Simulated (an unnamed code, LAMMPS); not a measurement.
# Glassy 76SiO2-9BaO-7SrO-4Li2O-4ZrO2 (mol %) (128 atoms) in motion, part 2 of 2

Aim: follow glassy 76SiO2-9BaO-7SrO-4Li2O-4ZrO2 (mol %) (128 atoms) for a short time with forces from DFT, then look at structure and electrons in the last frame.

unnamed code; Kohn-Sham DFT, PBE, PAW (set soft_2), plane waves.

The cell: 34 Si, 4 Ba, 3 Sr, 4 Li, 2 Zr and 81 O. The quench rate of 10 K/ps far exceeds what a furnace or splat quench reaches. The network of bonds at the start is that of the classical potential that made the cell. Only the Γ point is sampled, in a cell whose shortest periodic width is 12 Å. Spin–orbit coupling is left out.

So far. Step 3 (Dynamics at 300 K): Mean square displacement from the first frame to the last: Si 0.028 Å², Ba 0.041 Å², Sr 0.024 Å², Li 0.085 Å², Zr 0.028 Å², O 0.052 Å².

### 3. Dynamics at 300 K (continued)

The mean square displacement by time lag:

```
time lag (fs)  Ba (Å²)  Li (Å²)   O (Å²)  Si (Å²)  Sr (Å²)  Zr (Å²)
          1.0   5.1e-6   1.3e-4   5.2e-5   3.1e-5   6.2e-6   6.5e-6
          3.0   4.6e-5  0.00116   4.6e-4   2.7e-4   5.5e-5   5.8e-5
          5.0   1.3e-4  0.00319  0.00126   7.4e-4   1.5e-4   1.6e-4
          7.0   2.5e-4  0.00615  0.00241  0.00140   2.9e-4   3.1e-4
          9.0   4.1e-4  0.00995  0.00384  0.00222   4.8e-4   5.1e-4
         11.0   6.1e-4   0.0145  0.00551  0.00315   7.1e-4   7.5e-4
         13.0   8.5e-4   0.0195  0.00734  0.00417   9.7e-4  0.00104
         15.0  0.00113   0.0250  0.00926  0.00522  0.00128  0.00136
         18.0  0.00161   0.0336   0.0122  0.00677  0.00180  0.00192
         20.0  0.00197   0.0393   0.0142  0.00775  0.00219  0.00233
         22.0  0.00236   0.0449   0.0160  0.00865  0.00262  0.00276
         24.0  0.00279   0.0502   0.0178  0.00946  0.00308  0.00323
         26.0  0.00326   0.0551   0.0195   0.0102  0.00357  0.00371
         28.0  0.00376   0.0596   0.0212   0.0108  0.00410  0.00420
         30.0  0.00430   0.0637   0.0227   0.0113  0.00465  0.00469
         32.0  0.00489   0.0675   0.0241   0.0118  0.00524  0.00518
         35.0  0.00584   0.0725   0.0261   0.0123  0.00617  0.00591
         37.0  0.00653   0.0755   0.0273   0.0126  0.00682  0.00638
         39.0  0.00727   0.0782   0.0285   0.0129  0.00749  0.00685
         41.0  0.00804   0.0808   0.0295   0.0132  0.00819  0.00732
         43.0  0.00886   0.0833   0.0305   0.0134  0.00892  0.00779
         45.0  0.00971   0.0857   0.0313   0.0137  0.00966  0.00825
         47.0   0.0106   0.0881   0.0321   0.0140   0.0104  0.00872
         49.0   0.0115   0.0905   0.0329   0.0143   0.0112  0.00918
         52.0   0.0129   0.0941   0.0338   0.0148   0.0124  0.00989
```

Over the second half of 103 fs the temperature averages 324 K with swings of 36 K r.m.s. From first frame to last Li has the largest mean square displacement, 0.085 Å² at the end; the farthest move is 0.42 Å. The run spans 0.10 ps, too short for its means to be equilibrium values.

### 4. Local order late in the run

The g(r) is a mean over the second half.

Density 2.98 g/cm³, 14.26 Å³ an atom.

Mean of 14 frames. g(r), total and by pair (bins of 0.2 Å):

```
r (Å)  total   O-O   O-Si  O-Ba  O-Li  O-Sr  O-Zr
 1.50   0.77  0.00   2.27  0.00  0.00  0.00  0.00
 1.70   3.76  0.00  11.07  0.00  1.07  0.00  0.00
 1.90   0.19  0.00   0.00  0.00  4.12  0.00  1.23
 2.10   0.28  0.00   0.00  0.00  2.43  0.00  9.15
 2.30   0.15  0.02   0.00  0.20  1.57  1.12  1.36
 2.50   0.81  1.68   0.03  0.38  0.19  2.43  0.27
 2.70   1.90  4.30   0.01  2.29  0.15  1.78  0.00
 2.90   0.79  1.18   0.02  2.83  0.43  0.96  0.00
 3.10   0.85  0.62   0.24  1.75  0.77  1.88  0.00
 3.30   0.80  0.77   0.61  1.06  0.87  0.70  0.17
 3.50   0.83  0.63   1.02  0.74  1.02  0.61  0.22
 3.70   0.94  0.58   1.39  1.00  0.96  0.60  0.00
 3.90   1.13  0.77   1.80  0.61  1.73  0.41  0.88
 4.10   1.16  0.58   1.96  0.22  1.73  0.69  0.97
 4.30   1.16  0.71   1.59  1.11  1.63  1.32  2.14
 4.50   0.94  0.98   0.77  1.20  0.86  1.35  1.80
 4.70   1.00  1.18   0.70  1.11  1.10  1.11  2.58
 4.90   1.07  1.47   0.71  1.34  0.74  0.84  0.56
 5.10   1.17  1.56   0.68  1.60  0.53  1.88  0.47
 5.30   1.04  1.29   0.75  1.00  0.59  1.57  0.43
 5.50   0.90  0.95   0.89  0.78  0.93  0.73  0.59
 5.70   0.90  0.81   1.03  0.64  0.79  0.88  0.38
 5.90   0.90  0.74   1.11  0.67  0.94  0.79  0.99
```

### 5. Single point at the last frame

The last frame is solved once more, with the analyses that the dynamics left out.

input.yaml

```yaml
crystal:
  lattice:
    - [12.22012, 0.0, 0.0]
    - [0.0, 12.22012, 0.0]
    - [0.0, 0.0, 12.22012]
  atoms:
    - { symbol: Si, position: [0.7477, 0.84841, 0.24072] }
    - { symbol: Si, position: [0.54313, 0.36526, 0.07823] }
    - { symbol: Si, position: [0.02384, 0.23668, 0.56948] }
    - { symbol: Si, position: [0.74094, 0.96169, 0.48252] }
    - { symbol: Si, position: [0.86178, 0.61249, 0.20877] }
    - { symbol: Si, position: [0.05589, 0.17025, 0.91381] }
    - { symbol: Si, position: [0.43786, 0.68207, 0.46886] }
    - { symbol: Si, position: [0.63177, 0.51303, 0.24953] }
    - { symbol: Si, position: [0.14792, 0.358, 0.75649] }
    - { symbol: Si, position: [0.64385, 0.98212, 0.92651] }
    - { symbol: Si, position: [0.71306, 0.40656, 0.88831] }
    - { symbol: Si, position: [0.91999, 0.35106, 0.00306] }
    - { symbol: Si, position: [0.10555, 0.50199, 0.94284] }
    - { symbol: Si, position: [0.01785, 0.73313, 0.56174] }
    - { symbol: Si, position: [0.27507, 0.64801, 0.27522] }
    - { symbol: Si, position: [0.57625, 0.23977, 0.545] }
    - { symbol: Si, position: [0.09578, 0.15943, 0.34882] }
    - { symbol: Si, position: [0.05431, 0.55972, 0.38235] }
    - { symbol: Si, position: [0.97967, 0.70994, 0.99507] }
    - { symbol: Si, position: [0.88868, 0.23833, 0.21771] }
    - { symbol: Si, position: [0.03716, 0.01758, 0.69909] }
    - { symbol: Si, position: [0.48121, 0.03352, 0.4497] }
    - { symbol: Si, position: [0.08621, 0.9039, 0.39865] }
    - { symbol: Si, position: [0.59633, 0.20936, 0.7936] }
    - { symbol: Si, position: [0.80757, 0.21229, 0.45173] }
    - { symbol: Si, position: [0.30644, 0.22795, 0.20094] }
    - { symbol: Si, position: [0.61958, 0.59451, 0.72842] }
    - { symbol: Si, position: [0.84944, 0.0236, 0.08253] }
    - { symbol: Si, position: [0.28742, 0.11703, 0.97641] }
    - { symbol: Si, position: [0.29959, 0.44155, 0.10249] }
    - { symbol: Si, position: [0.55078, 0.48676, 0.49858] }
    - { symbol: Si, position: [0.14516, 0.82529, 0.17322] }
    [... 90 atom lines left out ...]
    - { symbol: O, position: [0.21317, 0.89957, 0.44003] }
    - { symbol: O, position: [0.89808, 0.63072, 0.07818] }
    - { symbol: O, position: [0.50127, 0.62449, 0.78106] }
    - { symbol: O, position: [0.11692, 0.48449, 0.80149] }
    - { symbol: O, position: [0.51286, 0.36087, 0.53801] }
    - { symbol: O, position: [0.07996, 0.8266, 0.29128] }
kpoints:
  mp_grid: { grid: [1, 1, 1] }
hamiltonian:
  xc: pbe
scf:
  occupations: { method: fixed }
output:
  forces: true
  stress: true
  populations: true
  dos:
    method: { smearing: { sigma: 0.15 } }
    de: 0.1
    projected: { site_lists: { Ba: [Ba], Li: [Li], O: [O], Si: [Si], Sr: [Sr] } }
  eigenvalues: true
  write_density: true
  write_potential: true
  volumetric_format: npy
  elf: true
```

Run with:

```console
$ dft run input.yaml --threads 4 --pin off --max-ram 8192MiB --backend cpu --events-out ev --progress --plain --runs-dir out
```

Numbers of over 12 decimals in the logs are rounded to 6 here.

Log:

```text
[...]
Crystal: 128 atoms, lattice volume = 1824.847 Å³
Basis set: ecut = 420 eV, 35585 PW (Γ), exchange–correlation on 180×180×180 points (8 copies of the dense FFT grid, shifted against one another)
Bands: 492, of which v1, the nominal top of the filled ones, is band 364 counted from 1 (363 counted from 0)
Symmetry: 1 space group operations
[...]
k-points: 1
[...]
SCF iter   1: F=—  HF=-111344.643680 eV  |F-HF|=—  |Δ(HF+E_count)|=         —  Δρ=1.97e-3  dr2=7.78e-2  ethr=1.77e-3  ⟨swp⟩=5.0  Hψ=1930  notcnv=0  defer=123
[...]
SCF iter   9: F=-111344.662109 eV  HF=-111344.662109 eV  |F-HF|=1.76e-8  |Δ(HF+E_count)|=   1.21e-7  Δρ=1.56e-6  dr2=4.20e-8  ethr=1.37e-11  ⟨swp⟩=25.0  Hψ=5632  notcnv=0
SCF 1 converged in 9 iterations: F = -111344.662109 eV  dr2 = 4.20e-8
[...]
WARN: The input density's exchange-correlation potential varies sharply where the density is thin. Do not read a vacuum level from v_tot or v_xc, or from such a field of the output density. On a cell that repeats whose density bears no net charge and no dipole along the vacuum's axis use v_es (v_loc + v_h of the components); [...]
SCF converged after 9 iterations
Free energy (F): -111344.662109 eV
[...]
Internal energy: -111344.662109 eV  (E = F + TS)
E sigma→0 (E₀):  -111344.662109 eV
Fermi energy:    4.432433 eV
[...]
--- Forces (eV/Å), atoms counted from 1 ---
  atom   1  Si     2.43607045    -0.60963958     0.59364587
  atom   2  Si    -0.19732696     0.12881720     0.41397120
  atom   3  Si    -1.05106411    -0.08064885    -0.87553317
  atom   4  Si    -1.38411502     0.91532895    -1.26783307
  atom   5  Si     0.46522244    -0.43634294    -0.41683318
  atom   6  Si     0.71370918    -0.54773575    -0.33051104
  atom   7  Si     0.02893471    -0.14055276    -0.47379911
  atom   8  Si     0.82105905    -2.03490597     1.36284152
  atom   9  Si    -0.32436530     1.07553502     0.35046198
  atom  10  Si     0.68693287     0.42519479    -1.28815442
  atom  11  Si    -1.14022003     0.34398245    -0.73279907
  atom  12  Si     1.01139838     0.07064707     2.23879289
  atom  13  Si     1.46156848     1.81338503    -2.02385388
  atom  14  Si    -0.84617602     0.50713016     0.34092410
[...]
atom 127  O      0.40295046     0.49292780    -0.01748402
  atom 128  O      0.16808921    -0.11348875    -1.13293578
  max |Σ_I F_I| component: 7.36e-5 eV/Å
--- Stress (GPa, compression-positive) ---
       -2.008724       0.167985      -0.175644
        0.167986      -1.093852      -0.157089
       -0.175644      -0.157091      -2.789969
  P = ⅓ Tr σ = -1.9642 GPa (-19.642 kbar)
--- Band table (eV) ---
[...]
--- Löwdin populations: 128 sites ---
  site symbol       q [e]
     0     Si      2.3413
     1     Si      2.3462
     2     Si      2.2331
[...]
127      O      6.7835
  spilling = 0.013004 (of n_electrons = 728.000000)
```

It took 42 s on 4 threads of Arm Neoverse V2, shared host; peak memory 2.9 GiB; 2.7 min of CPU time.

The program notes that the exchange-correlation potential is rough where the density is thin.

The run gave:

- free energy: -111344.6621 eV
- free energy per atom: -869.8802 eV/atom
- SCF cycles: 9
- pressure: -1.964 GPa
- r.m.s. force component: 0.784 eV/Å
- longest force: 3.213 eV/Å
- Fermi energy: 4.432 eV
- gap (highest filled to lowest empty level): 3.351 eV
- spilling of the projection: 0.013

Length of the force by element:

```
element  coordination  atoms  mean length of the force (eV/Å)  spread  least   most
     Ba           all      4                            0.764   0.300  0.334   1.18
     Li           all      4                            0.887   0.362  0.339   1.34
      O           all     81                             1.12   0.470  0.298   2.31
     Si           all     34                             1.59   0.750  0.476   3.21
     Sr           all      3                            0.405   0.251  0.163  0.750
     Zr           all      2                             1.28   0.207   1.07   1.49
```

Löwdin charges by element (they lack the spilled electrons, 0.074 e an atom on average):

```
element  coordination  atoms  mean charge (e)  spread  least    most
     Ba           all      4             1.86  0.0129   1.85    1.88
     Li           all      4            0.779  0.0116  0.760   0.792
      O           all     81           -0.829  0.0738  -1.04  -0.707
     Si           all     34             1.69  0.0532   1.55    1.77
     Sr           all      3             1.81  0.0117   1.79    1.82
     Zr           all      2             1.53  0.0353   1.49    1.57
```

Density of states as counts of states in windows of 1 eV (from the Fermi level), total and the larger projections:

```
from (eV)  to (eV)  total   O p  Si p
      -10       -9   17.5  11.4   1.0
       -9       -8   19.5  13.3   1.8
       -8       -7   24.1  17.4   3.5
       -7       -6   41.5  31.5   7.8
       -6       -5   33.9  25.8   4.3
       -5       -4   64.2  53.0   5.4
       -4       -3   94.8  84.5   4.0
       -3       -2   99.2  92.5   2.2
       -2       -1   62.7  59.4   1.1
       -1        0   23.2  21.9   0.6
        0        1    1.2   1.1   0.0
        1        3    0.0   0.0   0.0
        3        4   12.3   1.4   0.4
        4        5   14.1   1.4   1.7
```

With fixed occupations the program's Fermi level is the highest filled level; weight inside the gap is the broadening of levels at its edges.

Between -26 and -10 eV lie 214 more states.

The stored curve holds about 695 of the 728 electrons; the rest, give or take the few that broadening carries across the Fermi level, lie in deeper levels below its range.

Not all projections were asked for or kept, so they needn't add up to the total.

The levels nearest the highest filled one (over half full), pooled over k-points and spins:

```
level less the highest filled one (eV)  occupation
                                -0.725           2
                                -0.666           2
                                -0.657           2
                                -0.616           2
                                -0.304           2
                                     0           2
                                  3.35           0
                                  3.45           0
                                  3.50           0
                                  3.68           0
                                  3.81           0
                                  3.86           0
```

Electrostatic potential energy in the bc plane at fractional x = 0.287, with atoms of Si and Ba and Li and O within 0.2 Å of it. With pseudopotentials it is smooth inside the atoms' cores, unlike the true potential.

Ten even steps from '0' (-49 eV) to '9' (11 eV), each cell a mean:
```
7730005899999999989999999999988898
5763245579999999999999999998633575
8988884358999999999988889997200168
9999998789999999998864357888411379
9999999888876899998730004788766789
9999999877720379998730004899646999
9999999888842489998864357899757999
9999999999998999999988888888778899
9878999999999999999999999886324689
8534799999999999999999999873000478
8645799999988888999999999975112688
9888899998865567899999999988667899
9999999998632235799999999999999999
9999999998521124789999999999999999
9999999998743346899999999999999999
9999999999877678999886678999999999
9999999999999999999841026899999999
9999987557899999855740015899999999
9999973003799998511564356789999999
9999973003678877644798874479999999
9999887557656521368999997799999999
9998678889877300058999999999999999
9987678999998632478999999999999999
9851137899999888779999999999999999
```
Columns run along b (12.2 Å; values clipped at the 3rd and 97th percentile), rows up along c (12.2 Å). Atoms in or near the plane, at fractional coordinates: Si at (0.65, 0.28), Si at (0.12, 0.98), Si at (0.44, 0.10), Si at (0.88, 0.88), Ba at (0.38, 0.44), Li at (0.07, 0.58), O at (0.36, 0.75).

Valence density in the bc plane at fractional x = 0.287, with atoms of Si and Ba and Li and O within 0.2 Å of it. It is the smooth field of the valence electrons, not physical close to the nuclei.

Ten steps, logarithmic in the rise over the least value, from '0' (0.0 e/Å³) to '9' (6.3 e/Å³), each cell a mean:
```
6542234432100123554210012344332345
7653357764200011222100012455433457
5433358875210000000012222344422355
2211235654222210000246654223433333
0000113333467641001467776323565421
0000112234699963101467776335787421
0001233333589852100246654224676420
0012344322345421000012221123454311
1233344321111100000000011235776421
2798322110000000000000123346888631
2687200000112221000000123346787522
1111000001345553100000012223444321
0000000002566665310000001111233321
0000000013565566310001111001234321
0000000012466665210112222110122210
0001222211234442111223343210000000
0001344322211111233333333210000000
0001344433221113577643234321000000
0001234323332224799753456652111111
1112343235665434687633467863222332
1135654345676533454311246642123443
1235664324565432332100012221112332
1234553211233334543200000000011111
3333333210001234664210001122111122
```
Columns run along b (12.2 Å), rows up along c (12.2 Å). Atoms in or near the plane, at fractional coordinates: Si at (0.65, 0.28), Si at (0.12, 0.98), Si at (0.44, 0.10), Si at (0.88, 0.88), Ba at (0.38, 0.44), Li at (0.07, 0.58), O at (0.36, 0.75).

Mean Löwdin charges: Ba +1.86, Li +0.78, O -0.83, Si +1.69, Sr +1.81, Zr +1.53 e (they miss 1.3 % of the electrons, so they add up to more than the cell's charge).

Local excerpt of 12 atoms (numbers count through the whole input) about Si15, which bears the longest force; x, y, z are measured from there.

```
atom      x      y      z  distance (Å)  Löwdin charge (e)     Fx     Fy  Fz (eV/Å)
Si15   0.00   0.00   0.00          0.00               1.71   0.43  -3.13       0.57
O104  -0.34   1.00  -1.17          1.58              -0.79  -0.93   0.86      -0.71
 O58  -1.16  -0.32   1.09          1.62              -0.81  -0.79   0.06      -0.29
 O61   1.26   0.65   0.87          1.66              -0.82   0.04  -0.11      -0.47
 O54   0.36  -1.58  -0.71          1.77              -0.81  -0.60   1.64       0.15
Si32  -1.59   2.17  -1.25          2.96               1.67  -0.28  -0.93      -0.41
 Si7   1.99   0.42   2.37          3.12               1.62   0.03  -0.14      -0.47
Si18  -2.70  -1.08   1.31          3.19               1.69   0.84   0.03      -0.41
O128  -2.38   2.18   0.20          3.24              -0.78   0.17  -0.11      -1.13
Si30   0.30  -2.52  -2.11          3.30               1.75   0.34   1.19       1.12
Li45   3.12   1.23   0.09          3.36               0.76   0.58  -0.35       0.51
 O78   1.80  -1.26   2.61          3.41              -0.82   2.22  -0.28      -0.05
```

### 6. Outcome

| Quantity | Value |
| --- | --- |
| mean temperature, second half | 324.2 K |
| temperature swing, second half | 36.3 K |
| free energy per atom | -869.8802 eV/atom |
| pressure | -1.964 GPa |
| r.m.s. force component | 0.784 eV/Å |
| gap (highest filled to lowest empty level) | 3.351 eV |
| wall time of the 2 DFT runs | 28 min |

What this shows: Over the second half of 103 fs the temperature averages 324 K with swings of 36 K r.m.s. The run spans 0.10 ps, too short for its means to be equilibrium values. The highest filled and lowest empty levels differ by 3.35 eV (at Γ alone); a semilocal functional tends to put such gaps too low. In a disordered cell it changes from sample to sample, and tail or defect levels can set it.

What to keep in mind: The pressure of -2.0 GPa is that of one thermal frame at a volume set beforehand, without the kinetic term.

[Logs are printed without paths, hosts, clocks, repeated set-up lines and the standing remarks that a program may print on its own settings, such as how far it seeks lower states.]

[Hosts, paths, dates, database ids (printed as entryN), source tags and the programs' standing remarks are cut or masked in the printed files.]
